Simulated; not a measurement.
## How well the gap of MoS2/WS2 (van der Waals superlattice) (P3m1) can be computed

The study climbs from cheap functionals to G0W0 on MoS2/WS2 (van der Waals superlattice) (P3m1) and then asks what each convergence step is worth.

Main program and level: unnamed code; density functionals, hybrids, G0W0, plane waves, PAW.

The structure was built from a prototype and need not be the compound's stable phase.

## Step 1: Set-up

It takes space group P-6m2 (No. 187, hexagonal). Conventional cell: a = 3.112 Å, b = 3.112 Å, c = 11.744 Å, α = 90.00°, β = 90.00°, γ = 120.00°. Nearest to Mo lie 6 S at 2.38 Å. S has 3 Mo at 2.38 Å nearest. Nearest to W lie 6 S at 2.39 Å. Nearest to S lie 3 W at 2.39 Å. Farther neighbours and most contacts between anions are not listed.

The structure was relaxed with PBEsol-D3(BJ). The runs that relaxed it are not among those shown. Spin-orbit coupling is left out unless a step names it.

## Step 2: PBEsol bands

Levels along a band path, at the cheap level, show where the edges lie and whether the meshes to come will hold them.

This step: DFT, PBEsol, plane waves, PAW; PAW set soft_1.

input.yaml

```yaml
crystal:
  lattice:
    - [3.1121120014, 0.0, 0.0]
    - [-1.5560560007, 2.6951680527, 0.0]
    - [0.0, 0.0, 11.7440162626]
  atoms:
    - { symbol: Mo, position: [0.3333333333, 0.6666666667, 0.2499747247] }
    - { symbol: S, position: [0.6666666667, 0.3333333333, 0.3829651741] }
    - { symbol: S, position: [0.6666666667, 0.3333333333, 0.1169856793] }
    - { symbol: W, position: [0.6666666667, 0.3333333333, 0.750025261] }
    - { symbol: S, position: [0.3333333333, 0.6666666667, 0.8840237041] }
    - { symbol: S, position: [0.3333333333, 0.6666666667, 0.6160254567] }
kpoints:
  mp_grid: { grid: [12, 12, 2] }
  band_path:
    path:
      - [[0.0, 0.0, 0.0], [0.5, 0.0, 0.0], [0.33333333, 0.33333333, 0.0], [0.0, 0.0, 0.0], [0.0, 0.0, 0.5], [0.5, 0.0, 0.5], [0.33333333, 0.33333333, 0.5], [0.0, 0.0, 0.5]]
      - [[0.5, 0.0, 0.5], [0.5, 0.0, 0.0]]
      - [[0.33333333, 0.33333333, 0.5], [0.33333333, 0.33333333, 0.0]]
    npoints: 10
hamiltonian:
  xc: pbesol
  pseudopotentials: { kind: paw, paw: { folder: soft_1 }, xc_functional: pbe }
scf:
  occupations: { method: fermi_dirac, width: 0.02 }
  n_extra_bands: 6
output:
  eigenvalues: true
  write_density: true
  write_potential: true
  elf: true
  volumetric_format: npy
```

Launch:

```console
dft run input.yaml --threads 3 --pin off --max-ram 92160MiB --backend cuda --events-out ev --progress --plain --runs-dir out --devices 1 --max-vram 13GiB
```

Numbers of over 12 decimals in the logs are rounded to 6 here.

The program printed:

```text
scf.n_extra_bands = 6 over 26 filled bands (N_el = 52.0): the run solves 32 bands
GPUs: using 1 of 1 available (devices: 1).
Engine: dft, x86_64-unknown-linux-gnu
Pseudopotentials: kind: paw
Pseudopotential: Mo, paw, valence charge 14, recommended cutoff 420 eV (normal), soft_1/Mo.paw
Pseudopotential: S, paw, valence charge 6, recommended cutoff 420 eV (normal), soft_1/S.paw
Pseudopotential: W, paw, valence charge 14, recommended cutoff 420 eV (normal), soft_1/W.paw
Functional definition: PBEsol
  exchange = pbesol_x
  correlation = pbesol_c
device memory: the entry about to start is reckoned to put 2.5 GiB on a device that reports 57.3 GiB free (of which the cap on the GPU budget leaves the run 13.0 GiB)
GPU FFT provider: cuFFT
GPU libraries: cuBLAS 13.8.2, cuFFT 12.4.0, cuSOLVER 12.3.4
Crystal: 6 atoms, lattice volume = 98.505 Å³
Basis set: ecut = 420 eV, 1899 PW (Γ)
Bands: 32, of which v1, the nominal top of the filled ones, is band 26 counted from 1 (25 counted from 0)
Symmetry: 6 space group operations
Space group: P3m1 (ITA 156), of the structure as read, at distance tolerance 4.6e-5 Å
k-points: 38 of 288 (time reversal used)
Non-local potential: Mo, projectors of the file, l = 0: 3, l = 1: 2, l = 2: 2, l = 3: 1
Non-local potential: S, projectors of the file, l = 0: 2, l = 1: 2, l = 2: 1
Non-local potential: W, projectors of the file, l = 0: 3, l = 1: 2, l = 2: 2, l = 3: 1
PAW form: soft (Blöchl's): semilocal exchange-correlation on the pseudo side does not see the compensation charge
PAW frozen core: Mo, regenerated for the run's functional, and the local potential with it (the file was generated under x = pbe(κ = 0.804, μ = 0.219515), c = pbe(β = 0.066725))
PAW frozen core: S, regenerated for the run's functional, and the local potential with it (the file was generated under x = pbe(κ = 0.804, μ = 0.219515), c = pbe(β = 0.066725))
PAW frozen core: W, regenerated for the run's functional, and the local potential with it (the file was generated under x = pbe(κ = 0.804, μ = 0.219515), c = pbe(β = 0.066725))
PAW one-centre angular grid: Mo, 590 points (default); XC on 64 Gauss nodes
PAW one-centre angular grid: S, 110 points (default); XC on 64 Gauss nodes
PAW one-centre angular grid: W, 590 points (default); XC on 64 Gauss nodes
Initial density: superposition of atomic densities (chi_scale 0.1, normalization cell), built separately for each of the 2 bonded fragments (scf.initial_density.interfragment_charge_transfer: auto; true builds it for the cell as a whole; a typed value also counts as a typed key of the start: scf.initial_density.chi_scale says what that changes, if anything)
Initial wavefunctions: pseudopotential atomic-orbital guess
GPU buffer pool allocated for 46080 grid points (all kernels)
GPU transforms: local potential and band sums: pruned to the plane-wave sphere, on 24×24×80
Functional: x = pbesol(κ = 0.804, μ = 0.123457), c = pbesol(β = 0.046)
SCF iter   1: F=—  HF=-18701.509448 eV  |F-HF|=—  |Δ(HF+E_count)|=         —  Δρ=5.27e-2  dr2=4.14e0  ethr=3.10e-3  ⟨swp⟩=9.9  Hψ=7094  notcnv=0
preconditioner: auto → Resta (q_TF=auto, 2.453 Å⁻¹)  ε∞=7.9  [insulator: Δε(μ)=0.498 eV  Ē_g=8.541 eV  σ=0.020 eV  W_gap=1.00  n_scr=26 (ndim 8)  ℏωp=22.4 eV  f_vac=0.000  D(μ)=0.00/eV (n_scr^D=0)  ε∞_Penn≈7.9]
SCF iter   2: F=—  HF=-18700.549083 eV  |F-HF|=—  |Δ(HF+E_count)|=   9.60e-1  Δρ=2.86e-2  dr2=1.21e0  ethr=3.10e-3  ⟨swp⟩=2.6  Hψ=2249  notcnv=0  defer=19
SCF iter   3: F=—  HF=-18700.200665 eV  |F-HF|=—  |Δ(HF+E_count)|=   3.48e-1  Δρ=5.09e-3  dr2=2.78e-2  ethr=2.32e-3  ⟨swp⟩=2.9  Hψ=2148  notcnv=0  defer=19
SCF iter   4: F=—  HF=-18700.197699 eV  |F-HF|=—  |Δ(HF+E_count)|=   2.97e-3  Δρ=1.41e-3  dr2=2.89e-3  ethr=5.35e-5  ⟨swp⟩=3.0  Hψ=2541  notcnv=0  defer=19
SCF iter   5: F=—  HF=-18700.197663 eV  |F-HF|=—  |Δ(HF+E_count)|=   3.62e-5  Δρ=3.89e-4  dr2=1.97e-4  ethr=5.56e-6  ⟨swp⟩=2.0  Hψ=2093  notcnv=0  defer=19
SCF iter   6: F=—  HF=-18700.197802 eV  |F-HF|=—  |Δ(HF+E_count)|=   1.40e-4  Δρ=8.96e-5  dr2=1.19e-5  ethr=3.79e-7  ⟨swp⟩=2.0  Hψ=1733  notcnv=0  defer=19
SCF iter   7: F=—  HF=-18700.197843 eV  |F-HF|=—  |Δ(HF+E_count)|=   4.08e-5  Δρ=1.94e-5  dr2=4.01e-7  ethr=2.29e-8  ⟨swp⟩=2.0  Hψ=1864  notcnv=0  defer=19
SCF iter   8: F=-18700.197844 eV  HF=-18700.197844 eV  |F-HF|=8.78e-9  |Δ(HF+E_count)|=   3.34e-7  Δρ=3.72e-6  dr2=2.08e-8  ethr=1.92e-10  ⟨swp⟩=7.8  Hψ=4249  notcnv=0
SCF 1 converged in 8 iterations: F = -18700.197844 eV  dr2 = 2.08e-8
[...]
device memory: the entry about to start is reckoned to put 1.7 GiB on a device that reports 57.3 GiB free (of which the cap on the GPU budget leaves the run 13.0 GiB)
NSCF: frozen V_eff on 93 k-points
SCF converged after 8 iterations
Free energy (F): -18700.197844 eV
Harris-Foulkes:  -18700.197844 eV  (|F-HF|=8.78e-9)
Internal energy: -18700.197844 eV  (E = F + TS)
E sigma→0 (E₀):  -18700.197844 eV
Fermi energy:    13.011720 eV
--- Per-component energies (eV) ---
  E_band       = -280.239106
  E_kinetic    = 1274.547957
  E_local      = -3266.649055  (includes V_loc(G=0)·N_el)
  E_nonlocal   = 266.341560
  E_hartree    = 1297.551567
  E_xc         = -796.997049
  E_vxc        = -785.813567  (∫ρ·V_xc dr)
  E_paw        = -13974.633042  (= ΣΔE_a)
  E_vpaw       = -363.774291  (= ΣTr[D̂ρ^β])
  E_aug_tail   = 0.000194  (compensation charges beyond the density's cutoff)
  E_ewald      = -3501.038931
  E_core_change = 0.678955  (= ΣΔE_core)
  E_smearing   = -0.000000  (= −TS)
  E_closure    = -0.000000  (closes the sum)
  Σ components = -18700.197844   (vs F -18700.197844, Δ=0.00e0)
--- Band table (eV; the first three rows and the last of 38) ---
  k-point 0: bands = [... 22 lower, 10.4824, 11.1327, 11.6211, 12.7354, 14.7281, 14.7281, 14.8838, 14.8838, ... 2 higher]
  k-point 1: bands = [... 22 lower, 10.4630, 10.4630, 12.3804, 12.5114, 14.7111, 14.7111, 14.9239, 14.9239, ... 2 higher]
  k-point 2: bands = [... 22 lower, 10.4776, 11.1637, 11.6955, 12.4447, 14.6142, 14.7415, 14.7569, 14.9147, ... 2 higher]
  k-point 37: bands = [... 22 lower, 9.4684, 9.4726, 11.7500, 11.9189, 13.7116, 14.0680, 14.6818, 15.0380, ... 2 higher]
```

The job ended after 8.4 s (1 × NVIDIA H100 80GB HBM3 (shared by 6 runs) with 3 threads of AMD EPYC 7R13 (Zen 3), shared host; peak memory 0.95 GiB; 12 s of CPU time).

In the SCF lines HF is the Harris–Foulkes energy and dr2 the Hartree energy of the density residual, in eV; the loop may stop once dr2 is under the threshold and the program's other checks hold. Hψ counts applications of the Hamiltonian.

Numbers from this step:

| Property | Result |
| --- | --- |
| filled bands | 26 |
| gap | 0.5885 eV |
| valence top at | Γ |
| conduction bottom at | k = (0.167, 0.167, 0.000) |
| least direct gap | 1.657 eV |

The gap is indirect, with the least direct gap 1.07 eV higher.

The electronic bands at the labelled points (eV, zero at the top of the highest nominally filled band):

```
    point  band 23  band 24  band 25  band 26  band 27  band 28  band 29  band 30
        Γ    -2.25    -1.60    -1.11     0.00     1.99     1.99     2.15     2.15
  halfway    -2.59    -1.90    -1.82    -1.69     1.05     1.47     2.00     2.08
        M    -2.05    -1.88    -1.66    -1.61     1.57     1.98     2.41     2.77
  halfway    -3.20    -2.56    -1.44    -1.07     1.42     2.01     2.07     2.30
        K    -2.92    -2.88    -1.05    -0.68     0.97     1.33     1.37     2.66
  halfway    -2.10    -1.89    -1.78    -1.68     0.59     1.60     1.75     1.82
        Γ    -2.25    -1.60    -1.11     0.00     1.99     1.99     2.15     2.15
  halfway    -2.26    -2.20    -0.69    -0.06     1.98     1.98     2.17     2.17
        A    -2.27    -2.27    -0.35    -0.22     1.98     1.98     2.19     2.19
  halfway    -2.53    -2.40    -1.71    -1.69     1.46     1.53     1.60     1.87
        L    -1.90    -1.81    -1.77    -1.67     1.56     2.08     2.40     2.78
  halfway    -3.00    -3.00    -1.26    -1.21     1.44     2.03     2.22     2.42
        H    -3.27    -3.26    -0.99    -0.82     0.98     1.33     1.95     2.30
  halfway    -2.17    -2.04    -1.77    -1.67     1.01     1.12     1.76     2.06
        A    -2.27    -2.27    -0.35    -0.22     1.98     1.98     2.19     2.19
jump to L    -1.90    -1.81    -1.77    -1.67     1.56     2.08     2.40     2.78
  halfway    -2.00    -1.83    -1.71    -1.63     1.56     2.03     2.40     2.80
        M    -2.05    -1.88    -1.66    -1.61     1.57     1.98     2.41     2.77
jump to H    -3.27    -3.26    -0.99    -0.82     0.98     1.33     1.95     2.30
  halfway    -3.05    -3.02    -1.03    -0.74     0.97     1.33     1.57     2.72
        K    -2.92    -2.88    -1.05    -0.68     0.97     1.33     1.37     2.66
```

Valence density in the ca plane at fractional y = 0.333, with atoms of S and W within 0.2 Å of it. It is the smooth field of the valence electrons, not physical close to the nuclei.

Values in e/Å³, 5 rows by 16 columns, each cell a mean:
```
0.2 0.8 0.9 0.5 0.4 0.8 0.9 0.4 0.1 0.2 0.4 2.0 2.6 0.6 0.2 0.1
0.4 0.9 0.8 0.5 0.4 0.9 0.7 0.7 0.1 0.1 0.5 4.2 5.1 0.9 0.1 0.1
0.2 0.8 0.9 0.5 0.4 0.8 0.9 0.4 0.1 0.2 0.4 2.1 2.7 0.6 0.2 0.1
0.1 0.2 0.3 0.6 0.7 0.4 0.3 0.1 0.1 0.4 0.5 0.4 0.4 0.5 0.5 0.2
0.1 0.2 0.3 0.5 0.6 0.3 0.3 0.1 0.1 0.4 0.5 0.4 0.4 0.5 0.5 0.2
```
Columns run along c (11.7 Å), rows up along a (3.1 Å). Atoms in or near the plane, at fractional coordinates: S at (0.38, 0.67), S at (0.12, 0.67), W at (0.75, 0.67).

ELF in the ca plane at fractional y = 0.333, with atoms of S and W within 0.2 Å of it. It is the smooth field of the valence electrons, not physical close to the nuclei.

Ten even steps from '0' (0.01) to '9' (0.92), each cell a mean:
```
279888621268889720245533553255420
599436742376349950012236666322100
698104742474018961001247227421000
499547741377459950013336666323100
168888521258888620256533443356530
013554223224553102677763223577762
000121124311210003788764334678874
024564222224664202577753223577762
```
Columns run along c (11.7 Å), rows up along a (3.1 Å). Atoms in or near the plane, at fractional coordinates: S at (0.38, 0.67), S at (0.12, 0.67), W at (0.75, 0.67).

## Step 3: PBEsol+SOC

The many-body steps leave out spin-orbit coupling, so its effect is taken from a two-component run, with twice the bands.

This step: DFT, PBEsol with spin-orbit coupling, plane waves, PAW; PAW set soft_1.

input.yaml

```yaml
crystal:
  lattice:
    - [3.1121120014, 0.0, 0.0]
    - [-1.5560560007, 2.6951680527, 0.0]
    - [0.0, 0.0, 11.7440162626]
  atoms:
    - { symbol: Mo, position: [0.3333333333, 0.6666666667, 0.2499747247] }
    - { symbol: S, position: [0.6666666667, 0.3333333333, 0.3829651741] }
    - { symbol: S, position: [0.6666666667, 0.3333333333, 0.1169856793] }
    - { symbol: W, position: [0.6666666667, 0.3333333333, 0.750025261] }
    - { symbol: S, position: [0.3333333333, 0.6666666667, 0.8840237041] }
    - { symbol: S, position: [0.3333333333, 0.6666666667, 0.6160254567] }
kpoints:
  mp_grid: { grid: [12, 12, 2] }
  band_path:
    path:
      - [0.0, 0.0, 0.0]
      - [0.5, 0.0, 0.0]
      - [0.33333333, 0.33333333, 0.0]
      - [0.0, 0.0, 0.5]
      - [0.5, 0.0, 0.5]
      - [0.33333333, 0.33333333, 0.5]
      - [0.1666666667, 0.1666666667, 0.0]
    npoints: 1
hamiltonian:
  xc: pbesol
  pseudopotentials: { kind: paw_fr, paw: { folder: soft_1 }, xc_functional: pbe }
scf:
  occupations: { method: fermi_dirac, width: 0.02 }
  n_extra_bands: 12
magnetization:
  noncollinear: true
  spin_orbit: true
output:
  eigenvalues: true
```

The program printed:

```text
[...]
GPUs: using 1 of 1 available (devices: 1).
[...]
non-collinear run that drives no moment, with spin-orbit: no starting moment large enough to seed its density (crystal.atoms[].spin), no starting occupations that ask for one, no magnetisation constraint and no magnetic field, so the semilocal B_xc is pinned to zero
[...]
GPU FFT provider: cuFFT
[...]
k-point 0: bands = [... 48 lower, 11.6154, 11.6154, 12.7489, 12.7489, 14.6863, 14.6863, 14.7603, 14.7603, ... 8 higher]
  k-point 1: bands = [... 48 lower, 12.3818, 12.3818, 12.5296, 12.5296, 14.6734, 14.6734, 14.7457, 14.7457, ... 8 higher]
  k-point 2: bands = [... 48 lower, 11.6906, 11.6907, 12.4573, 12.4573, 14.6059, 14.6059, 14.7172, 14.7173, ... 8 higher]
  k-point 37: bands = [... 48 lower, 11.6815, 11.7315, 11.8224, 12.1173, 13.7085, 13.7115, 14.0107, 14.0625, ... 8 higher]
[key lines of the parts left out:]
SCF converged after 9 iterations
Magnetization: |M| = 0.0000 μB,  M = (+0.0000, +0.0000, +0.0000) μB
Free energy (F): -18725.490132 eV
Fermi energy:    13.009079 eV
```

Elapsed: 9.5 s, on 1 × NVIDIA H100 80GB HBM3 (shared by 6 runs) with 3 threads; peak memory 0.98 GiB.

This step gave:

```
gap                  : 0.5437 eV
valence top at       : Γ
conduction bottom at : k = (0.167, 0.167, 0.000)
least direct gap     : 1.482 eV
```

The gap stands −0.04 eV against PBEsol.

## Step 4: HSE06

HSE06 mixes in a quarter of exact exchange at short range. Exchange couples all pairs of k points, which makes a full band path dear, so levels are read on the mesh and at chosen points.

This step: DFT, HSE06, plane waves, PAW; PAW set soft_1.

Changes to input.yaml since step 3:

```diff
@@ -13,3 +13,3 @@
 kpoints:
-  mp_grid: { grid: [12, 12, 2] }
+  mp_grid: { grid: [6, 6, 2] }
   band_path:
@@ -25,10 +25,7 @@
 hamiltonian:
-  xc: pbesol
-  pseudopotentials: { kind: paw_fr, paw: { folder: soft_1 }, xc_functional: pbe }
+  xc: hse06
+  pseudopotentials: { kind: paw, paw: { folder: soft_1 } }
 scf:
-  occupations: { method: fermi_dirac, width: 0.02 }
-  n_extra_bands: 12
-magnetization:
-  noncollinear: true
-  spin_orbit: true
+  occupations: { method: fixed }
+  n_extra_bands: 6
 output:
```

The program printed:

```text
[...]
GPUs: using 1 of 1 available (devices: 1).
[...]
davidson cushion auto → on  (no smearing: the cushion is to keep the highest requested band from converging to the state above it; pin scf.eigensolver.cushion to override)
[...]
GPU FFT provider: cuFFT
GPU libraries: cuBLAS 13.8.2, cuFFT 12.4.0, cuSOLVER 12.3.4
Crystal: 6 atoms, lattice volume = 98.505 Å³
Basis set: ecut = 420 eV, 1899 PW (Γ)
[...]
Fermi energy:    12.509026 eV
[...]
--- Band table (eV; the first three rows and the last of 14) ---
  k-point 0: bands = [... 22 lower, 10.0180, 10.7879, 11.1241, 12.5090, 15.1803, 15.1803, 15.2946, 15.2946, ... 2 higher]
  k-point 1: bands = [... 22 lower, 9.9944, 9.9944, 12.0644, 12.2539, 15.1584, 15.1584, 15.3625, 15.3625, ... 2 higher]
  k-point 2: bands = [... 22 lower, 9.8044, 10.7986, 10.9380, 11.3937, 14.5124, 14.8139, 15.0605, 15.2916, ... 2 higher]
  k-point 13: bands = [... 22 lower, 8.7627, 8.7644, 11.4803, 11.6857, 13.9315, 14.3624, 15.1997, 15.5981, ... 2 higher]
[key lines of the parts left out:]
Free energy (F): -18960.083338 eV
```

Wall time 18 s (1 × NVIDIA H100 80GB HBM3 (shared by 6 runs) with 3 threads); peak memory 1.4 GiB.

This step gave:

```yaml
gap: 1.137 eV
valence_top_at: Γ
conduction_bottom_at: k = (0.167, 0.167, 0.000)
least_direct_gap: 2.120 eV
```

The gap stands +0.55 eV against PBEsol.

## Step 5: G0W0, 9×9×2 mesh, 103 empty bands, screening to 60 eV, PAW set soft_1 files

Now the one-shot GW correction: screening in the RPA, then the self-energy of the levels asked for. This step takes PAW set soft_1 files.

This step: G0W0 on PBEsol, plane waves, PAW; PAW set soft_1.

input.yaml

```yaml
crystal:
  lattice:
    - [3.1121120014, 0.0, 0.0]
    - [-1.5560560007, 2.6951680527, 0.0]
    - [0.0, 0.0, 11.7440162626]
  atoms:
    - { symbol: Mo, position: [0.3333333333, 0.6666666667, 0.2499747247] }
    - { symbol: S, position: [0.6666666667, 0.3333333333, 0.3829651741] }
    - { symbol: S, position: [0.6666666667, 0.3333333333, 0.1169856793] }
    - { symbol: W, position: [0.6666666667, 0.3333333333, 0.750025261] }
    - { symbol: S, position: [0.3333333333, 0.6666666667, 0.8840237041] }
    - { symbol: S, position: [0.3333333333, 0.6666666667, 0.6160254567] }
kpoints:
  mp_grid: { grid: [9, 9, 2] }
hamiltonian:
  xc: pbesol
  pseudopotentials: { kind: paw, paw: { folder: soft_1 }, xc_functional: pbe }
scf:
  occupations: { method: fixed }
gw:
  n_empty_bands: 103
  ecut_chi: 60
  qp_bands: [v2, c2]
  qp_kpoints: band_edges
  screening: { model: contour_deformation }
```

The program printed:

```text
GPUs: using 1 of 1 available (devices: 1).
[...]
GPU FFT provider: cuFFT
GPU libraries: cuBLAS 13.8.2, cuFFT 12.4.0, cuSOLVER 12.3.4
Crystal: 6 atoms, lattice volume = 98.505 Å³
Basis set: ecut = 420 eV, 1899 PW (Γ)
Bands: 32, of which v1, the nominal top of the filled ones, is band 26 counted from 1 (25 counted from 0)
Symmetry: 6 space group operations
[...]
k-points: 24 of 162 (time reversal used)
[...]
1    28     14.7111   -13.7394    -3.8549   -18.4557  0.7567    15.5866    15.5725  root
[...]
23    25     11.7501   -19.0722     0.8682   -18.7308  0.7565    12.2747    12.2770  root
    23    26     11.9189   -18.6237     0.9134   -18.0702  0.7723    12.2778    12.2788  root
    23    27     13.7116   -16.1855    -3.5125   -20.6793  0.7536    14.7076    14.6928  root
    23    28     14.0679   -15.8661    -3.4180   -20.1476  0.7728    14.9412    14.9313  root
[key lines of the parts left out:]
SCF converged after 9 iterations
Free energy (F): -18700.197644 eV
Fermi energy:    12.735333 eV
```

Run time: 36 s. Hardware: 1 × NVIDIA H100 80GB HBM3 (shared by 6 runs) with 3 threads; peak memory 1.2 GiB; 54 s of CPU time.

Numbers from this step:

| Item | Value |
| --- | --- |
| bands summed | 129 |
| RPA ε∞ on this mesh (eigenvalues) | 8.268, 15.36, 15.36 |
| plane waves in the screening matrix | 93 |
| G0W0 gap on the mesh | 1.013 eV |
| k of the valence top | 0, 0, 0 |
| k of the conduction bottom | 0.1111, 0.2222, 0 |
| starting gap on the mesh | 0.6969 eV |
| least direct G0W0 gap on the computed points | 2.208 eV |

The gap on the mesh goes from 0.70 eV to 1.01 eV, a correction of +0.32 eV. Between the two edge states, bare exchange in place of the xc potential would open the gap by 4.61 eV, and correlation takes back 4.29 eV. The start differs from the 0.59 eV found before because this mesh misses an edge.

(Continued in part 2 of 2.)

[Paths, hosts, dates, memory and timing lines, banners, echoed tables and standing remarks are left out of the program output.]

[Logs are printed without paths, hosts, clocks, repeated set-up lines and the standing remarks that a program may print on its own settings, such as how far it seeks lower states.]

[Runs of the session that timed out or met a known fault of the program may be left out.]

[Cells called generated may have been cut or substituted from an entry of the Crystallography Open Database or the Materials Project.]

[Hosts, paths, dates, database ids (printed as entryN), source tags and the programs' standing remarks are cut or masked in the printed files.]
